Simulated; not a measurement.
Entries from a set of simulations; values are calculated unless marked as measured.

### Gaps and forces of random alloy of the diamond Si-C (dilute carbon) line, x = 0.0938 (64 atoms) up the ladder of functionals

The cell holds 64 atoms: 58 Si and 6 C. Cell: a = 10.581 Å, b = 10.581 Å, c = 10.581 Å, α = 90.0°, β = 90.0°, γ = 90.0°. It derives from Si (diamond Si-C (dilute carbon)) and C, repeated 2×2×2. diamond Si-C (dilute carbon): 64 atoms, 6 of 64 Si sites given to C at random, cell and internal coordinates interpolated linearly between the end members (Vegard's rule); not relaxed, displaced by a Gaussian of 0.02 A. Lattice constants are starting values near those of PBE.

| Property | Result |
| --- | --- |
| method | Kohn-Sham DFT, PBE, PAW (set soft_2), plane waves (and 7 further levels or steps) |
| program | unnamed code |
| settings of one run | cutoff 420 eV, 1×1×1 k-mesh, fixed occupations, threads 4, repeats 1×1×1, PAW set soft 2 |
| cost | 10 runs, 13 min in all on 4 threads of AMD EPYC 7B13 (Zen 3), shared host (the runs of this entry) |
| notes | One k-point samples the zone, so gaps and level spacings can miss the band edges. The geometry was built by rule, was displaced at random and isn’t relaxed at this level: its force components are 1.0 eV/Å r.m.s. The host structure and its lattice constant were typed by rule, without a check against the phase diagram. |
| free energy per atom | -599.2951 eV/atom |
| density | 2.384 g/cm³ |
| pressure | 3.706 GPa |
| r.m.s. force component | 1.033 eV/Å |
| spacing of highest filled and lowest empty level | 0.3569 eV |
| wall time of the 9 DFT runs | 13 min |

In order of size, the gap is 0.257 eV (PBEsol), 0.28 eV (LDA), 0.357 eV (PBE), 0.509 eV (r2SCAN), 0.964 eV (HSE06), 1.63 eV (B3LYP) and 1.65 eV (PBE0). Among the changes of functional, dispersion, potentials or spin set against this reference that can be judged, functional PBE0 moves the forces most, by 79 meV/Å r.m.s. (7.6 %). Left aside here: functional HSE06, support functions (74 meV/Å).

[Hosts, paths, dates, database ids (printed as entryN), source tags and the programs' standing remarks are cut or masked in the printed files.]
